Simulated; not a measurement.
```
! title: CdAsPd3, from a guessed structure to a relaxed one
! method: DFT, PBE, plane-wave PAW, files of the set soft_1, scalar-relativistic, no spin, cell and ions relaxed at zero pressure; PAW set soft_1 (and 1 further level or step)
! program: unnamed code
! settings of one run: cutoff 420 eV, 6×6×6 k-mesh, Fermi-Dirac occupations, smearing width 0.05 eV, PAW set soft 1
! cost: 2 runs, 19 s in all on 4 threads of Arm Neoverse V1, shared host (the runs of this entry)
! notes: Bands cross the Fermi level, so it is a metal or semimetal at this level. The electron count is odd, which forces that without spin polarisation or a larger cell. The runs have no spin, and magnetism wasn’t tested.
! space group, relaxed: Pm-3m
! conventional cell: a = 4.655, b = 4.655, c = 4.655 Å; α = 90.0°, β = 90.0°, γ = 90.0°
! volume per atom: 20.17 Å³ (guess 15.71)
CELL_PARAMETERS angstrom
4.65482 0.00000 0.00000
0.00000 4.65482 0.00000
0.00000 0.00000 4.65482
ATOMIC_POSITIONS crystal
Cd 0.00000 0.00000 0.00000
Pd 0.50000 0.50000 0.00000
Pd 0.50000 0.00000 0.50000
Pd 0.00000 0.50000 0.50000
As 0.50000 0.50000 0.50000
```

[Logs are printed without paths, hosts, clocks, repeated set-up lines and the standing remarks that a program may print on its own settings, such as how far it seeks lower states.]

[Hosts, paths, dates, database ids (printed as entryN), source tags and the programs' standing remarks are cut or masked in the printed files.]
